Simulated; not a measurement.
Consider Al2Se3 (alpha (ferroelectric) quintuple layer).

The cell holds 5 atoms: 3 Se and 2 Al. Cell: a = 3.790 Å, b = 3.790 Å, c = 35.700 Å, α = 90.0°, β = 90.0°, γ = 120.0°. Vacuum lies along c.

```xyz
5
Lattice="3.7897 0.0000 0.0000 -1.8949 3.2820 0.0000 0.0000 0.0000 35.7000" Properties=species:S:1:pos:R:3
Se    0.0000    0.0000   20.9804
Al    0.0000    2.1880   19.8490
Se    0.0000    2.1880   17.5213
Al    1.8949    1.0940   15.9397
Se    0.0000    0.0000   14.7196
```

The structure was relaxed with PBE. The runs that relaxed it are not among those shown.

Gaps computed with an electronic-structure code without a self-energy: PBE 1.69 eV.

Q: What gap should G0W0 on PBE give (6×6×1 mesh, 528 empty bands, screening to 65 eV, PAW set soft_1 files)?

About 2.92 eV: on its mesh the run moves the gap from 1.70 eV by +1.23 eV, and the mesh misses the edges by 0.01 eV. Bands and cutoff are finite, so the gap is not at the basis limit. The miss can reach some tenths of an eV and take either sign; the mesh is an error of its own. The mesh in the plane is coarse for a sheet; gap and any exciton binding can still move on denser ones. The many-body steps are scalar-relativistic: spin-orbit coupling is not in them.

Run times and hardware (PBE, Al2Se3, 5 atoms, k-mesh 6×6×1, cutoff 420 eV), all on 4 threads of Arm Neoverse V1, shared host:

| run | empty bands | screening cutoff | frequencies | wall time |
| --- | --- | --- | --- | --- |
| SCF and bands | – | – | – | 8.6 s |
| G0W0 | 528 | 65 eV | contour deformation | 9.8 min |

[Paths, hosts, dates, memory and timing lines, banners, echoed tables and standing remarks are left out of the program output.]

[Logs are printed without paths, hosts, clocks, repeated set-up lines and the standing remarks that a program may print on its own settings, such as how far it seeks lower states.]

[Runs of the session that timed out or met a known fault of the program may be left out.]

[Cells called generated may have been cut or substituted from an entry of the Crystallography Open Database or the Materials Project.]

[Hosts, paths, dates, database ids (printed as entryN), source tags and the programs' standing remarks are cut or masked in the printed files.]
